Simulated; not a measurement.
# From LDA to G0W0: ZnGaAsSe (zincblende [110] superlattice) (Pmn2_1)

Aim: the quasiparticle gap of ZnGaAsSe (zincblende [110] superlattice) (Pmn2_1), starting from LDA.

Calculated with an electronic-structure code; LDA, then G0W0 on it, plane waves, PAW.

This is a report of a sequence of runs, with most program output left out.

The structure was built from a prototype and need not be the compound's stable phase.

### Step 1. Set-up

Symmetry: Pmn2_1, No. 31, orthorhombic system. The conventional cell has a = 3.947 Å, b = 7.913 Å, c = 5.587 Å, α = 90.00°, β = 90.00°, γ = 90.00°. Nearest to Zn lie 1 As at 2.39 Å and 3 Se at 2.43 Å. Se has 3 Zn at 2.43 Å and 1 Ga at 2.46 Å nearest. Ga has 3 As at 2.41 Å and 1 Se at 2.46 Å nearest. As has 1 Zn at 2.39 Å and 3 Ga at 2.41 Å nearest. It derives from ZnSe. Farther neighbours and most contacts between anions are not listed.

As a file:

```cif
data_structure
_symmetry_space_group_name_H-M 'P 1'
_symmetry_Int_Tables_number 1
_cell_length_a 3.9475
_cell_length_b 5.5869
_cell_length_c 7.9127
_cell_angle_alpha 90.001
_cell_angle_beta 90.000
_cell_angle_gamma 90.000
_cell_volume 174.51
loop_
_atom_site_label
_atom_site_type_symbol
_atom_site_fract_x
_atom_site_fract_y
_atom_site_fract_z
_atom_site_occupancy
Zn1 Zn 0.00000 0.00237 0.11959 1
Se2 Se 0.50000 0.25716 0.12689 1
Zn3 Zn 0.50000 0.50245 0.38100 1
Se4 Se 0.00000 0.75718 0.37373 1
Ga5 Ga 0.00000 0.99706 0.63388 1
As6 As 0.50000 0.24341 0.62079 1
Ga7 Ga 0.50000 0.49701 0.86677 1
As8 As 0.00000 0.74337 0.87979 1
```

The structure was relaxed with LDA. The runs that relaxed it are not among those shown.

### Step 2. Bands along the symmetry lines

The cheap functional maps the bands first; the places of the edges decide which points the dearer methods must see.

This step: DFT, LDA, plane waves, PAW; PAW set soft_1.

File input.yaml:

```yaml
crystal:
  lattice:
    - [3.9474902952, 0.0, 0.0]
    - [0.0, 5.5868517694, -4.51859e-05]
    - [0.0, -6.39026e-05, 7.9126619989]
  atoms:
    - { symbol: Zn, position: [0.0, 0.0023672266, 0.1195904143] }
    - { symbol: Se, position: [0.5, 0.2571568291, 0.1268947761] }
    - { symbol: Zn, position: [0.5, 0.502451276, 0.3810019421] }
    - { symbol: Se, position: [0.0, 0.7571750572, 0.3737341207] }
    - { symbol: Ga, position: [0.0, -0.0029357275, 0.6338802184] }
    - { symbol: As, position: [0.5, 0.243410186, 0.6207921976] }
    - { symbol: Ga, position: [0.5, 0.497005228, 0.8667685956] }
    - { symbol: As, position: [0.0, 0.7433699246, 0.87979328] }
kpoints:
  mp_grid: { grid: [6, 4, 4] }
  band_path:
    path:
      - [0.0, 0.0, 0.0]
      - [-0.5, 0.0, 0.0]
      - [-0.5, 0.0, 0.5]
      - [0.0, 0.0, 0.5]
      - [0.0, 0.0, 0.0]
      - [0.0, -0.5, 0.5]
      - [-0.5, -0.5, 0.5]
      - [-0.5, 0.0, 0.0]
      - [-0.5, -0.5, 0.0]
      - [0.0, -0.5, 0.0]
      - [0.0, 0.0, 0.0]
    npoints: 10
hamiltonian:
  xc: lda
  pseudopotentials: { kind: paw, paw: { folder: soft_1 }, xc_functional: pbe }
scf:
  occupations: { method: fermi_dirac, width: 0.02 }
  n_extra_bands: 6
output:
  eigenvalues: true
  write_density: true
  write_potential: true
  elf: true
  volumetric_format: npy
```

Command:

```console
$ dft run input.yaml --threads 4 --pin off --max-ram 17510MiB --backend cpu --events-out ev --progress --plain --runs-dir out
```

Elapsed: 36 s, on 4 threads of Arm Neoverse V1, shared host; peak memory 1.1 GiB.

This step gave:

| Quantity | Value |
| --- | --- |
| filled bands | 56 |
| gap | 0.7914 eV |
| valence top at | Γ |
| conduction bottom at | Γ |
| least direct gap | 0.7914 eV |

The gap is direct, at Γ.

The electronic bands at the labelled points (eV, zero at the top of the highest nominally filled band):

```tsv
point	band 53	band 54	band 55	band 56	band 57	band 58	band 59	band 60
Γ	-1.21	-0.13	-0.11	0.00	0.79	1.81	2.18	3.22
halfway	-2.45	-2.04	-1.24	-0.32	2.35	2.42	3.15	3.16
Z	-2.65	-2.64	-1.09	-1.09	1.82	1.82	2.18	2.18
halfway	-2.67	-2.67	-1.57	-1.57	2.13	2.13	2.58	2.58
D	-2.61	-2.61	-2.04	-2.04	2.88	2.88	3.04	3.04
halfway	-1.97	-1.78	-1.49	-1.38	2.45	2.79	3.51	3.54
B	-1.56	-1.11	-0.65	-0.06	2.16	2.41	2.84	2.92
halfway	-1.34	-0.84	-0.45	-0.02	1.78	2.03	2.89	3.04
Γ	-1.21	-0.13	-0.11	0.00	0.79	1.81	2.18	3.22
halfway	-1.37	-1.01	-0.49	-0.49	1.93	2.17	2.48	2.97
A	-1.27	-1.27	-1.16	-1.16	2.27	2.27	2.99	2.99
halfway	-1.48	-1.48	-0.97	-0.97	3.01	3.01	3.48	3.48
E	-2.12	-2.12	-1.71	-1.71	3.19	3.19	3.86	3.86
halfway	-2.29	-2.22	-1.55	-1.51	2.53	2.55	2.85	2.97
Z	-2.65	-2.64	-1.09	-1.09	1.82	1.82	2.18	2.18
halfway	-2.16	-2.16	-1.12	-1.12	2.38	2.38	2.91	2.91
C2	-1.17	-1.17	-1.11	-1.11	1.53	1.53	4.69	4.69
halfway	-1.64	-1.64	-1.18	-1.18	2.51	2.51	3.56	3.56
Y2	-1.05	-1.05	-0.91	-0.91	1.38	1.38	2.81	2.81
halfway	-1.40	-1.17	-0.60	-0.51	1.83	2.25	2.57	2.68
Γ	-1.21	-0.13	-0.11	0.00	0.79	1.81	2.18	3.22
```

Valence density in the cb plane at fractional x = 0.000, with atoms of Zn and Se and Ga and As within 0.2 Å of it. It is the smooth field of the valence electrons, not physical close to the nuclei.

Values in e/Å³, 8 rows by 16 columns, each cell a mean:
```
 1  5  7  1  0  1  1  1  1  4 11  2  0  1  1  0
 0  0  0  0  1 13 25  2  0  0  0  0  1  8 19  3
 0  0  0  0  1  5  9  1  0  0  0  0  1  6 12  2
 0  0  0  0  0  0  0  0  0  0  0  0  0  0  0  0
 0  0  0  0  0  0  0  0  0  0  0  0  0  0  0  0
 0  0  0  0  0  0  0  0  0  0  0  0  0  0  0  0
 0  0  1  0  0  0  0  0  0  0  1  0  0  0  0  0
 1 11 16  1  0  0  0  0  0  6 20  3  0  0  0  0
```
Columns run along c (7.9 Å), rows up along b (5.6 Å). Atoms in or near the plane, at fractional coordinates: Zn at (0.12, 0.00), Se at (0.37, 0.76), Ga at (0.63, 0.00), As at (0.88, 0.74).

ELF in the cb plane at fractional x = 0.000, with atoms of Zn and Se and Ga and As within 0.2 Å of it. It is the smooth field of the valence electrons, not physical close to the nuclei.

Ten even steps from '0' (0.00) to '9' (0.80), each cell a mean:
```
2000127999742001478886
5211259989973223698789
8422389636995335885248
8632489414895336872126
7521378657984124774237
6300268999862002577677
3100036888630001367776
1000002444200000134553
0000000011000000001110
0000000000000000000000
0111100000001221000000
1122110000012333200000
2211221000123333210001
2100122211222112322122
2000023555431011344553
```
Columns run along c (7.9 Å), rows up along b (5.6 Å). Atoms in or near the plane, at fractional coordinates: Zn at (0.12, 0.00), Se at (0.37, 0.76), Ga at (0.63, 0.00), As at (0.88, 0.74).

### Step 3. The quasiparticle correction

G0W0 replaces the xc potential by the self-energy, built once from these orbitals. Only a window of levels is corrected, while the sums run over the empty bands that the input names. This step takes PAW set soft_1 files.

This step: G0W0 on LDA, plane waves, PAW; PAW set soft_1.

input.yaml, the sections that differ from step 2:

```yaml
kpoints:
  mp_grid: { grid: [4, 4, 2] }
scf:
  occupations: { method: fixed }
gw:
  n_empty_bands: 338
  ecut_chi: 90.0
  qp_bands: [v2, c2]
  qp_kpoints: band_edges
  screening: { model: contour_deformation }
# crystal, hamiltonian: as in step 2
# output: removed
```

It took 8.3 min on 4 threads; peak memory 2.7 GiB; 31 min of CPU time.

Numbers from this step:

```
bands summed                                 : 394
RPA ε∞ on this mesh (eigenvalues)            : 19.13, 22.09, 26.94
plane waves in the screening matrix          : 335
q-points in the mesh                         : 32
G0W0 gap on the mesh                         : 1.762 eV
k of the valence top                         : 0, 0, 0
k of the conduction bottom                   : 0, 0, 0
starting gap on the mesh                     : 0.7811 eV
Z at the valence top                         : 0.7551
Z at the conduction bottom                   : 0.7713
least direct G0W0 gap on the computed points : 1.762 eV
```

The gap on the mesh goes from 0.78 eV to 1.76 eV, a correction of +0.98 eV. The program marks an edge row as in doubt. Between the two edge states, bare exchange in place of the xc potential would open the gap by 6.37 eV, and correlation takes back 5.38 eV.

Limits: finite bands, cutoff and mesh; no spin-orbit coupling; coarse k mesh. v1 is the top filled band, c1 the lowest empty one. Levels before and after the correction, in eV, zero at the valence-band top of each column:

```tsv
	conduction bottom	valence top
Kohn-Sham	0.78	0.00
G0W0	1.76	0.00
```

```tsv
	level	occupation	energy (eV)
Kohn-Sham	Γ v2	2	-0.113
Kohn-Sham	Γ v1	2	0.000
Kohn-Sham	Γ c1	0	0.781
Kohn-Sham	Γ c2	0	1.796
G0W0	Γ v2	2	-0.136
G0W0	Γ v1	2	0.000
G0W0	Γ c1	0	1.762
G0W0	Γ c2	0	2.303
```

Mean over the mesh in bins of 0.25 1/Å. Table of static inverse dielectric function, diagonal by length of q+G:

```tsv
length of q+G (Å⁻¹)	static inverse dielectric function, diagonal
0.28	0.132
0.49	0.190
0.75	0.260
0.99	0.331
1.24	0.407
1.48	0.482
1.75	0.557
2.02	0.628
2.25	0.680
2.50	0.728
2.76	0.770
3.00	0.805
3.25	0.836
3.50	0.865
3.75	0.891
4.00	0.914
4.24	0.932
4.50	0.948
4.75	0.960
```

How the two edges are built up, in eV (the quasiparticle level is the starting level plus Σx plus Σc less Vxc):

```tsv
run	edge	start	Σx	Σc	Vxc	Z	QP
G0W0	valence top	7.57	-18.54	1.53	-16.79	0.76	7.35
G0W0	conduction bottom	8.35	-11.02	-3.85	-15.63	0.77	9.11
```

### Step 4. What spin-orbit coupling does to the gap

Spin-orbit coupling can split or shift the edges; a non-collinear run measures by how much.

This step: DFT, LDA with spin-orbit coupling, plane waves, PAW; PAW set soft_1.

input.yaml, as its differences from that of step 3:

```diff
@@ -15,13 +15,24 @@
 kpoints:
-  mp_grid: { grid: [4, 4, 2] }
+  mp_grid: { grid: [6, 4, 4] }
+  band_path:
+    path:
+      - [0.0, 0.0, 0.0]
+      - [-0.5, 0.0, 0.0]
+      - [-0.5, 0.0, 0.5]
+      - [0.0, 0.0, 0.5]
+      - [0.0, -0.5, 0.5]
+      - [-0.5, -0.5, 0.5]
+      - [-0.5, -0.5, 0.0]
+      - [0.0, -0.5, 0.0]
+    npoints: 1
 hamiltonian:
   xc: lda
-  pseudopotentials: { kind: paw, paw: { folder: soft_1 }, xc_functional: pbe }
+  pseudopotentials: { kind: paw_fr, paw: { folder: soft_1 }, xc_functional: pbe }
 scf:
-  occupations: { method: fixed }
-gw:
-  n_empty_bands: 338
-  ecut_chi: 90.0
-  qp_bands: [v2, c2]
-  qp_kpoints: band_edges
-  screening: { model: contour_deformation }
+  occupations: { method: fermi_dirac, width: 0.02 }
+  n_extra_bands: 12
+magnetization:
+  noncollinear: true
+  spin_orbit: true
+output:
+  eigenvalues: true
```

The job ended after 2.4 min (4 threads; peak memory 2.8 GiB).

This step gave:

* gap: 0.7118 eV
* valence top at: Γ
* conduction bottom at: Γ
* least direct gap: 0.7118 eV

The gap stands −0.08 eV against LDA.

With spin-orbit coupling the LDA gap goes from 0.791 eV to 0.712 eV, a change of −0.080 eV, read at the same corners and edge points and on the mesh. Added to the G0W0 gap, 1.762 eV, it gives 1.683 eV.

### Step 5. Outcome

| Property | Result |
| --- | --- |
| LDA gap | 0.79 eV, direct |
| G0W0 gap on the mesh | 1.76 eV, from k = Γ to k = Γ |
| with the spin-orbit change | 1.68 eV |
| GW settings | 4×4×2 mesh, 338 empty bands, screening to 90 eV, PAW set soft_1 files |
| known limits | not at the basis limit; coarse k mesh |

**Reading.** G0W0 changes the gap by +0.98 eV, from 0.78 eV to 1.76 eV on the mesh: the valence edge shifts by −0.22 eV and the conduction edge by +0.76 eV on the run's own scale. Z is 0.76 and 0.77 at the edges, as usual for well-defined quasiparticles. The GW step took 8.3 min, about 14 times the 36 s of the LDA step. Bands and cutoff are finite, so the gap is not at the basis limit. The miss can reach some tenths of an eV and take either sign; the mesh is an error of its own. The 4×4×2 mesh is coarse for this cell (its supercell is 16 Å along the shortest edge). The RPA ε∞ on it, from the LDA start, is 19.13, 22.09 and 26.94; such meshes misread the long-range screening, most where the gap is narrow. The program marks a band-edge row as in doubt, so the gap is less sure than its digits.

[Paths, hosts, dates, memory and timing lines, banners, echoed tables and standing remarks are left out of the program output.]

[Logs are printed without paths, hosts, clocks, repeated set-up lines and the standing remarks that a program may print on its own settings, such as how far it seeks lower states.]

[Runs of the session that timed out or met a known fault of the program may be left out.]

[Cells called generated may have been cut or substituted from an entry of the Crystallography Open Database or the Materials Project.]

[Hosts, paths, dates, database ids (printed as entryN), source tags and the programs' standing remarks are cut or masked in the printed files.]
